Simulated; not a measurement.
## Ag chain started as a strip of triangles: one chain at several levels of theory

How many channels does the Ag chain started as a strip of triangles carry, and how sure is the answer?

Method: DFT PBE, plane waves, PAW; relaxation of a chain's period, in the first sound run; inputs show where later runs differ.

### 1. Starting point

The cell holds 2 atoms: 2 Ag. Its edges and angles: a = 9.000 Å, b = 7.500 Å, c = 2.838 Å, α = 90.0°, β = 90.0°, γ = 90.0°. Vacuum lies along a and b. The structure's axis is c.

### 2. Relaxing the period, level PBE, cutoff 420 eV

Band widths follow the bond lengths, so the chain is relaxed first. The atoms and the third cell vector are free; the box across stays fixed as vacuum. Moments are seeded so that a magnetic state can form if it lies lower. A Fermi-Dirac smearing is set since the result may be a metal. The pressure printed is a third of the stress's trace over the whole box, vacuum included; only the stress along the axis is relaxed.

input.yaml

```yaml
crystal:
  lattice:
    - [9.0, 0.0, 0.0]
    - [0.0, 7.5, 0.0]
    - [0.0, 0.0, 2.83765]
  atoms:
    - { symbol: Ag, position: [0.365311111, 0.5, 0.0], spin: 0.5 }
    - { symbol: Ag, position: [0.634688889, 0.5, 0.5], spin: 0.5 }
magnetization:
  spin_polarized: true
kpoints:
  mp_grid: { grid: [1, 1, 29] }
scf:
  occupations: { method: fermi_dirac, width: 0.05 }
hamiltonian:
  xc: pbe
relax:
  cell: { fix: [a, b, alpha, beta, gamma] }
  max_steps: 60
```

Command:

```
$ dft run input.yaml --threads 4 --pin off --max-ram 8192MiB --backend cpu --events-out ev --progress --plain --runs-dir out
```

Numbers of over 12 decimals in the logs are rounded to 6 here.

Output:

```text
Engine: dft, x86_64-unknown-linux-gnu
Pseudopotentials: kind: paw
Pseudopotential: Ag, paw, valence charge 19, recommended cutoff 420 eV (normal), Ag.paw
Functional definition: PBE
  parameter kappa = 0.804
  parameter beta = 0.066725
  exchange = pbe_x(kappa = kappa, mu = beta*pi^2/3)
  correlation = pbe_c(beta = beta)
Crystal: 2 atoms, lattice volume = 191.541 Å³
Basis set: ecut = 420 eV, 3755 PW (Γ), exchange–correlation on 128×108×40 points (8 copies of the dense FFT grid, shifted against one another)
Bands: 24, of which v1, the nominal top of the filled ones, is band 19 counted from 1 (18 counted from 0)
Symmetry: 8 space group operations
Space group: Pmma (ITA 51), of the structure as read, at distance tolerance 5.8e-5 Å
Magnetic group: BNS 51.289 (UNI 387), of the structure as read, at distance tolerance 5.8e-5 Å
k-points: 15 of 29
Non-local potential: Ag, projectors of the file, l = 0: 3, l = 1: 2, l = 2: 2, l = 3: 1
PAW form: soft (Blöchl's): semilocal exchange-correlation on the pseudo side does not see the compensation charge
PAW one-centre angular grid: Ag, 590 points (default); XC on 64 Gauss nodes
Initial density: superposition of atomic densities (neutral atoms: chi_scale 0, normalization atom)
Starting moments: Σ|m| = 1 μB on 2 of 2 sites
Initial wavefunctions: pseudopotential atomic-orbital guess
Functional: x = pbe(κ = 0.804, μ = 0.219515), c = pbe(β = 0.066725)
iter 1 solved again at ethr=1.81e-3 eV; its pass at ethr=3.10e-3 eV (dr2=6.86e-1 eV) is discarded
SCF iter   1: F=—  HF=-15179.202868 eV  |F-HF|=—  |Δ(HF+E_count)|=         —  Δρ=2.06e-2 (↑2.06e-2 ↓9.82e-3)  dr2=7.04e-1  dr2_m=3.49e-1  M=0.067 μB ∫|m|=0.098 μB  β_m=0.30  ethr=1.81e-3  ⟨swp⟩=1.0  Hψ=4094  notcnv=0
preconditioner: auto → Resta (q_TF=auto, 2.084 Å⁻¹)  ε∞=4.1  [insulator: Δε(μ)=0.114 eV  Ē_g=7.180 eV  σ=0.050 eV  W_gap=0.51  n_scr=20 (ndim 8)  ℏωp=12.6 eV  f_vac=0.662  D(μ)=1.11/eV (n_scr^D=4)  ε∞_Penn≈4.1  vacuum switching on, ρ_ref=3.7e-3 e/Å³]
spin=Collinear: Resta preconditioning applied to the charge; magnetization (m = ρ↑ − ρ↓) channel mixes plain (no charge-response kernel on spin).
SCF iter   2: F=—  HF=-15179.106419 eV  |F-HF|=—  |Δ(HF+E_count)|=   9.64e-2  Δρ=1.26e-2 (↑1.26e-2 ↓8.97e-3)  dr2=1.96e-1  dr2_m=1.85e-1  M=0.050 μB ∫|m|=0.069 μB  β_m=0.30  ethr=1.81e-3  ⟨swp⟩=2.6  Hψ=1053  notcnv=0
preconditioner: auto → LDOS  [metal: Δε(μ)=0.091 eV  Ē_g=7.333 eV  σ=0.050 eV  W_gap=0.42  n_scr=20 (ndim 8)  ℏωp=12.6 eV  f_vac=0.663  D(μ)=1.09/eV (n_scr^D=4)]
spin=Collinear: LDOS preconditioning applied to the charge; magnetization (m = ρ↑ − ρ↓) channel mixes plain (no charge-response kernel on spin).
SCF iter   3: F=—  HF=-15179.085835 eV  |F-HF|=—  |Δ(HF+E_count)|=   2.06e-2  Δρ=7.94e-3 (↑7.12e-3 ↓7.94e-3)  dr2=1.50e-2  dr2_m=9.53e-2  M=0.042 μB ∫|m|=0.055 μB  β_m=0.30  ethr=5.17e-4  ⟨swp⟩=2.1  Hψ=1278  notcnv=0  defer=6
SCF iter   4: F=—  HF=-15179.095114 eV  |F-HF|=—  |Δ(HF+E_count)|=   9.28e-3  Δρ=5.39e-3 (↑5.39e-3 ↓5.36e-3)  dr2=4.02e-3  dr2_m=4.98e-2  M=0.033 μB ∫|m|=0.043 μB  β_m=0.30  ethr=3.96e-5  ⟨swp⟩=2.2  Hψ=1099  notcnv=0  defer=6
SCF iter   5: F=—  HF=-15179.100783 eV  |F-HF|=—  |Δ(HF+E_count)|=   5.67e-3  Δρ=3.92e-3 (↑3.81e-3 ↓3.92e-3)  dr2=4.79e-4  dr2_m=2.61e-2  M=0.026 μB ∫|m|=0.033 μB  β_m=0.30  ethr=1.06e-5  ⟨swp⟩=2.4  Hψ=1051  notcnv=0  defer=6
SCF iter   6: F=—  HF=-15179.103637 eV  |F-HF|=—  |Δ(HF+E_count)|=   2.85e-3  Δρ=2.83e-3 (↑2.83e-3 ↓2.77e-3)  dr2=1.47e-4  dr2_m=1.37e-2  M=0.020 μB ∫|m|=0.026 μB  β_m=0.30  ethr=1.26e-6  ⟨swp⟩=2.2  Hψ=1107  notcnv=0  defer=6
SCF iter   7: F=—  HF=-15179.105130 eV  |F-HF|=—  |Δ(HF+E_count)|=   1.49e-3  Δρ=2.03e-3 (↑2.03e-3 ↓2.02e-3)  dr2=9.59e-6  dr2_m=7.19e-3  M=0.016 μB ∫|m|=0.021 μB  β_m=0.30  ethr=3.88e-7  ⟨swp⟩=2.0  Hψ=1118  notcnv=0  defer=6
Mixer restart at iter 7: flushing history
spin-set hold released at iteration 7 (site moments contracting): the magnetisation degrees of freedom join the quasi-Newton model from the next iteration; the mixer history was flushed
SCF iter   8: F=—  HF=-15179.105887 eV  |F-HF|=—  |Δ(HF+E_count)|=   7.57e-4  Δρ=1.47e-3 (↑1.47e-3 ↓1.47e-3)  dr2=4.70e-6  dr2_m=3.78e-3  M=0.013 μB ∫|m|=0.017 μB  β_m=0.65  ethr=2.52e-8  ⟨swp⟩=2.5  Hψ=1265  notcnv=0  defer=5
SCF iter   9: F=—  HF=-15179.106735 eV  |F-HF|=—  |Δ(HF+E_count)|=   8.48e-4  Δρ=2.98e-5 (↑2.21e-5 ↓2.98e-5)  dr2=7.30e-7  dr2_m=1.13e-6  M=0.003 μB ∫|m|=0.004 μB  β_m=0.74  ethr=1.24e-8  ⟨swp⟩=3.0  Hψ=1616  notcnv=0  defer=5
SCF iter  10: F=—  HF=-15179.106704 eV  |F-HF|=—  |Δ(HF+E_count)|=   3.12e-5  Δρ=1.71e-5 (↑1.71e-5 ↓1.36e-5)  dr2=4.90e-7  dr2_m=3.71e-7  M=0.002 μB ∫|m|=0.003 μB  β_m=0.81  ethr=1.92e-9  ⟨swp⟩=3.1  Hψ=1407  notcnv=0  defer=5
SCF iter  11: F=—  HF=-15179.106706 eV  |F-HF|=—  |Δ(HF+E_count)|=   1.47e-6  Δρ=1.18e-5 (↑7.90e-6 ↓1.18e-5)  dr2=2.57e-7  dr2_m=1.47e-7  M=0.001 μB ∫|m|=0.002 μB  β_m=0.86  ethr=1.29e-9  ⟨swp⟩=2.5  Hψ=1320  notcnv=0  defer=5
SCF iter  12: F=—  HF=-15179.106707 eV  |F-HF|=—  |Δ(HF+E_count)|=   9.27e-7  Δρ=3.67e-6 (↑3.67e-6 ↓2.34e-6)  dr2=1.56e-8  dr2_m=1.21e-8  M=0.000 μB ∫|m|=0.000 μB  β_m=0.93  ethr=2.63e-10  ⟨swp⟩=2.4  Hψ=2799  notcnv=0
SCF iter  13: F=—  HF=-15179.106707 eV  |F-HF|=—  |Δ(HF+E_count)|=   6.69e-8  Δρ=2.81e-6 (↑1.91e-6 ↓2.81e-6)  dr2=3.28e-8  dr2_m=1.31e-9  M=0.000 μB ∫|m|=0.000 μB  β_m=0.73  ethr=4.11e-11  ⟨swp⟩=4.0  Hψ=2300  notcnv=0
SCF iter  14: F=—  HF=-15179.106707 eV  |F-HF|=—  |Δ(HF+E_count)|=   3.53e-9  Δρ=2.67e-7 (↑2.67e-7 ↓2.26e-7)  dr2=5.28e-11  dr2_m=9.77e-11  M=0.000 μB ∫|m|=0.000 μB  β_m=0.85  ethr=4.11e-11  ⟨swp⟩=3.2  Hψ=1993  notcnv=0
SCF iter  15: F=-15179.106707 eV  HF=-15179.106707 eV  |F-HF|=7.28e-12  |Δ(HF+E_count)|=  4.75e-10  Δρ=5.96e-8 (↑5.96e-8 ↓4.89e-8)  dr2=7.56e-12  dr2_m=3.60e-12  M=0.000 μB ∫|m|=0.000 μB  ethr=1.00e-12  ⟨swp⟩=2.2  Hψ=1370  notcnv=0
WARN: the starting moments were not kept: the SCF closed with an absolute magnetisation of 7.0e-6 μB, where they sum to 1 μB in size (2 sites). That is at most 0.1 of that sum. Measured as dr2_m measures the in/out step, that magnetisation stands 2.6e-12 eV from none, at or under the dr2_threshold of 1.0e-7 eV: it is no larger than a step whose dr2_m would equal this threshold. The system may hold no moment; this SCF [...]
SCF 1 converged in 15 iterations: F = -15179.106707 eV  dr2 = 7.56e-12
  greatest PAW one-centre occupation: 1.000 electrons in one spin orbital (limit 2), on the Ag atom at site 1 (counted from 0), in its partial waves of l = 0
[...]
iter 5 did not close the SCF: its close was put off for a magnetic moment that had not settled (scf_convergence_deferred on its scf_iter line)
SCF iter   5: F=-15179.137878 eV  HF=-15179.137878 eV  |F-HF|=8.86e-8  |Δ(HF+E_count)|=   1.50e-7  Δρ=4.91e-6 (↑4.91e-6 ↓4.15e-6)  dr2=7.79e-8  dr2_m=1.85e-8  M=0.000 μB ∫|m|=0.000 μB  β_m=0.82  ethr=5.26e-10  ⟨swp⟩=4.0  Hψ=2259  notcnv=0
iter 6 did not close the SCF: its close was put off for a magnetic moment that had not settled (scf_convergence_deferred on its scf_iter line)
SCF iter   6: F=-15179.137878 eV  HF=-15179.137878 eV  |F-HF|=1.98e-9  |Δ(HF+E_count)|=   1.33e-7  Δρ=1.64e-6 (↑1.64e-6 ↓1.06e-6)  dr2=1.12e-8  dr2_m=1.44e-9  M=0.000 μB ∫|m|=0.000 μB  β_m=0.91  ethr=2.05e-10  ⟨swp⟩=2.0  Hψ=2312  notcnv=0
iter 7 did not close the SCF: its close was put off for a magnetic moment that had not settled (scf_convergence_deferred on its scf_iter line)
SCF iter   7: F=-15179.137878 eV  HF=-15179.137878 eV  |F-HF|=2.38e-10  |Δ(HF+E_count)|=   7.77e-9  Δρ=5.50e-7 (↑3.72e-7 ↓5.50e-7)  dr2=7.31e-10  dr2_m=2.21e-10  M=0.000 μB ∫|m|=0.000 μB  β_m=0.96  ethr=2.95e-11  ⟨swp⟩=1.3  Hψ=1921  notcnv=0
SCF iter   8: F=-15179.137878 eV  HF=-15179.137878 eV  |F-HF|=8.55e-11  |Δ(HF+E_count)|=   1.22e-9  Δρ=1.35e-7 (↑1.17e-7 ↓1.35e-7)  dr2=5.33e-12  dr2_m=2.48e-11  M=0.000 μB ∫|m|=0.000 μB  ethr=1.92e-12  ⟨swp⟩=1.0  Hψ=1926  notcnv=0
the starting moments were not kept: the SCF closed with an absolute magnetisation of 2.0e-5 μB, where they sum to 1 μB in size (2 sites). That is at most 0.1 of that sum. Measured as dr2_m measures the in/out step, that magnetisation stands 2.4e-11 eV from none, at or under the dr2_threshold of 2.0e-7 eV: it is no larger than a step whose dr2_m would equal this threshold.
SCF 3 converged in 8 iterations: F = -15179.137878 eV  dr2 = 5.33e-12
relax step   3: F+E_penalty+E_count = -15179.13787827 eV  Δ(F+E_penalty+E_count) = -4.388e-3 eV  max|allowed force component| = 3.835e-2 eV/Å  Δτ_max = 0.0135 Å  P = -0.011 GPa  Ω = 185.764 Å³  energy of the carried Pulay correction = +5.081e-4 eV  fix = [a, b, alpha, beta, gamma]  reactions: a +0.244, b -0.184 GPa  (8 SCF iters, dr2 threshold 2.00e-7 eV, accepted)
[...]
relax step   4: F+E_penalty+E_count = -15179.13847745 eV  Δ(F+E_penalty+E_count) = -5.992e-4 eV  max|allowed force component| = 3.821e-3 eV/Å  Δτ_max = 0.0073 Å  P = +0.001 GPa  Ω = 184.956 Å³  energy of the carried Pulay correction = +5.813e-4 eV  fix = [a, b, alpha, beta, gamma]  reactions: a +0.182, b -0.185 GPa  (8 SCF iters, dr2 threshold 9.19e-8 eV, accepted)
Initial wavefunctions: pseudopotential atomic-orbital guess (no wavefunctions were taken with the density)
iter 1 solved again at ethr=2.95e-7 eV; its pass at ethr=3.10e-3 eV (dr2=1.12e-4 eV) is discarded
SCF iter   1: F=—  HF=-15179.137801 eV  |F-HF|=—  |Δ(HF+E_count)|=         —  Δρ=2.97e-5 (↑2.97e-5 ↓2.97e-5)  dr2=1.06e-6  dr2_m=2.14e-12  M=0.000 μB ∫|m|=0.000 μB  β_m=0.30  ethr=2.95e-7  ⟨swp⟩=3.0  Hψ=4984  notcnv=0
preconditioner: auto → Resta (q_TF=auto, 2.096 Å⁻¹)  ε∞=3.9  [insulator: Δε(μ)=0.156 eV  Ē_g=7.584 eV  σ=0.050 eV  W_gap=0.60  n_scr=22 (ndim 8)  ℏωp=12.8 eV  f_vac=0.672  D(μ)=1.41/eV (n_scr^D=8)  ε∞_Penn≈3.9  vacuum switching on, ρ_ref=4.2e-3 e/Å³]
spin=Collinear: Resta preconditioning applied to the charge; magnetization (m = ρ↑ − ρ↓) channel mixes plain (no charge-response kernel on spin).
SCF iter   2: F=—  HF=-15179.137800 eV  |F-HF|=—  |Δ(HF+E_count)|=   1.13e-6  Δρ=2.00e-5 (↑2.00e-5 ↓2.00e-5)  dr2=4.42e-7  dr2_m=1.56e-12  M=0.000 μB ∫|m|=0.000 μB  β_m=0.53  ethr=2.78e-9  ⟨swp⟩=2.0  Hψ=1034  notcnv=0
SCF iter   3: F=—  HF=-15179.137800 eV  |F-HF|=—  |Δ(HF+E_count)|=   6.11e-7  Δρ=4.62e-6 (↑4.61e-6 ↓4.62e-6)  dr2=2.08e-8  dr2_m=4.81e-13  M=0.000 μB ∫|m|=0.000 μB  β_m=0.58  ethr=1.16e-9  ⟨swp⟩=2.6  Hψ=1232  notcnv=0
SCF iter   4: F=—  HF=-15179.137800 eV  |F-HF|=—  |Δ(HF+E_count)|=   5.22e-8  Δρ=5.45e-7 (↑5.45e-7 ↓5.45e-7)  dr2=5.23e-10  dr2_m=1.56e-13  M=0.000 μB ∫|m|=0.000 μB  β_m=0.77  ethr=5.46e-11  ⟨swp⟩=2.1  Hψ=1153  notcnv=0
SCF iter   5: F=—  HF=-15179.137800 eV  |F-HF|=—  |Δ(HF+E_count)|=  8.42e-10  Δρ=8.16e-8 (↑8.16e-8 ↓8.07e-8)  dr2=3.51e-11  dr2_m=3.39e-14  M=0.000 μB ∫|m|=0.000 μB  β_m=0.76  ethr=1.38e-12  ⟨swp⟩=2.0  Hψ=1221  notcnv=0
SCF iter   6: F=-15179.137800 eV  HF=-15179.137800 eV  |F-HF|=1.27e-11  |Δ(HF+E_count)|=  1.46e-11  Δρ=1.80e-8 (↑1.80e-8 ↓1.74e-8)  dr2=3.02e-12  dr2_m=1.17e-14  M=0.000 μB ∫|m|=0.000 μB  ethr=1.00e-12  ⟨swp⟩=5.1  Hψ=2857  notcnv=0
the starting moments were not kept: the SCF closed with an absolute magnetisation of 4.1e-7 μB, where they sum to 1 μB in size (2 sites). That is at most 0.1 of that sum. Measured as dr2_m measures the in/out step, that magnetisation stands 1.0e-14 eV from none, at or under the dr2_threshold of 2.0e-11 eV: it is no larger than a step whose dr2_m would equal this threshold.
SCF 5 converged in 6 iterations: F = -15179.137800 eV  dr2 = 3.02e-12
relax step   5: F+E_penalty+E_count = -15179.13780043 eV  Δ(F+E_penalty+E_count) = +6.770e-4 eV  max|allowed force component| = 3.892e-3 eV/Å  Δτ_max = 0.0000 Å  P = +0.002 GPa  Ω = 184.956 Å³  fix = [a, b, alpha, beta, gamma]  reactions: a +0.183, b -0.185 GPa  stress off target by 7.90e-3 GPa on what of the cell is left free  SCF on the basis re-selected at this cell (its energy is not comparable with the rows above)  (6 SCF iters)
basis re-selected at this cell: Δ(F+E_penalty+E_count) = +6.770e-4 eV, ΔP = +0.001 GPa vs the last step (what re-selecting the basis moved, of the pressure what is left beyond the Pulay correction that the steps carried, after the strain that the cell walked since its last selection, with what the two solves' SCF thresholds leave and, on support functions, any second-order correction that the steps lacked; it is no m [...]
SCF converged after 6 iterations
Magnetization: 0.0000 μB (19.0000 up, 19.0000 down)
Absolute magnetization: 0.0000 μB (∫|ρ↑−ρ↓|, with the PAW one-centre terms)
Spin contamination: 0.0000 ħ² per cell (⟨S²⟩ above its minimum at these occupations)
Per-site moments (μB) at R_I (Å): [(3.54989316605865e-8, 1.130286), (3.5498931485248374e-8, 1.130286)]
Free energy (F): -15179.137800 eV
Harris-Foulkes:  -15179.137800 eV  (|F-HF|=1.27e-11)
Internal energy: -15179.126452 eV  (E = F + TS)
E sigma→0 (E₀):  -15179.132126 eV
Entropy (-TS):   -0.011348 eV (-5.674 meV/atom)
Fermi energy:    -0.382500 eV
--- Per-component energies (eV) ---
  E_band       = -1111.560699
  E_kinetic    = 1055.945448
  E_local      = -13280.515252  (includes V_loc(G=0)·N_el)
  E_nonlocal   = 162.173456
  E_hartree    = 6122.503153
  E_xc         = -366.804998
  E_vxc        = -465.465139  (∫ρ·V_xc dr)
  E_paw        = -7807.155930  (= ΣΔE_a)
  E_vpaw       = -828.706306  (= ΣTr[D̂ρ^β])
  E_aug_tail   = 0.000615  (compensation charges beyond the density's cutoff)
  E_ewald      = -1065.272945
  E_smearing   = -0.011348  (= −TS)
  E_closure    = -0.000000  (closes the sum)
  Σ components = -15179.137800   (vs F -15179.137800, Δ=0.00e0)
--- Forces (eV/Å), atoms counted from 1 ---
  atom   1  Ag    -0.00389201     0.00000000     0.00000000
  atom   2  Ag     0.00389201     0.00000000     0.00000000
  max |Σ_I F_I| component: 8.67e-19 eV/Å
--- Stress (GPa, compression-positive) ---
        0.183290       0.000000       0.000000
        0.000000      -0.185181       0.000000
        0.000000       0.000000       0.007903
  P = ⅓ Tr σ = 0.0020 GPa (0.020 kbar)
--- Relaxed structure (4 steps of the walk, 4 accepted, 1 SCFs on fresh bases) ---
  F+E_penalty+E_count = -15179.13780043 eV   max|allowed force component| = 3.892e-3 eV/Å   (the final SCF, on the basis selected at the relaxed cell)
  cell:  # Å, volume = 184.9558 Å³
    - [9.0, 0.0, 0.0]
    - [0.0, 7.5, 0.0]
    - [0.0, 0.0, 2.740086]
  atoms:
    - { symbol: Ag, position: [0.367041, 0.5, 0.0] }
    - { symbol: Ag, position: [0.632959, 0.5, 0.5] }
```

Elapsed: 8.9 s, on 4 threads of Intel Xeon 6975P-C (Granite Rapids), shared host; peak memory 0.55 GiB.

Relaxation path:

| step | energy less that of the first step (eV) | largest force component (eV/Å) | pressure (GPa) | volume (Å³) |
| --- | --- | --- | --- | --- |
| 1 | 0.0000 | 0.2643 | -0.60 | 191.54 |
| 2 | -0.0268 | 0.1019 | -0.05 | 187.59 |
| 3 | -0.0312 | 0.0383 | -0.01 | 185.76 |
| 4 | -0.0318 | 0.0038 | 0.00 | 184.96 |
| 5* | -0.0311 | 0.0039 | 0.00 | 184.96 |

Relaxation steps marked * repeat the geometry before them on a plane-wave basis chosen anew for their cell, so energy and pressure can jump there.

The run keeps the 8 symmetry operations that it works with, so distortions that break them were not tested.

| cell as run | before | after | change |
| --- | --- | --- | --- |
| c (Å) | 2.838 | 2.740 | -3.4 % |

The atoms that moved most (Å, along periodic axes as changes of fractional coordinates times the final cell, across vacuum about the mean position):

| atom | dx | dy | dz | length |
| --- | --- | --- | --- | --- |
| Ag1 | 0.016 | 0.000 | 0.000 | 0.016 |
| Ag2 | -0.016 | 0.000 | 0.000 | 0.016 |

The relaxed structure:

```xyz
2
Lattice="9.0000 0.0000 0.0000 0.0000 7.5000 0.0000 0.0000 0.0000 2.7401" Properties=species:S:1:pos:R:3
Ag    3.3034    3.7500    0.0000
Ag    5.6966    3.7500    1.3700
```

Numbers from this step:

| Property | Result |
| --- | --- |
| energy at zero smearing | -15179.1321 eV |
| cell length along the wire | 2.740 Å |

The cell's length comes to 2.740 Å with no moment.

(Part 1 of 4 ends here.)

[Logs are printed without paths, hosts, clocks, repeated set-up lines and the standing remarks that a program may print on its own settings, such as how far it seeks lower states.]

[Hosts, paths, dates, database ids (printed as entryN), source tags and the programs' standing remarks are cut or masked in the printed files.]
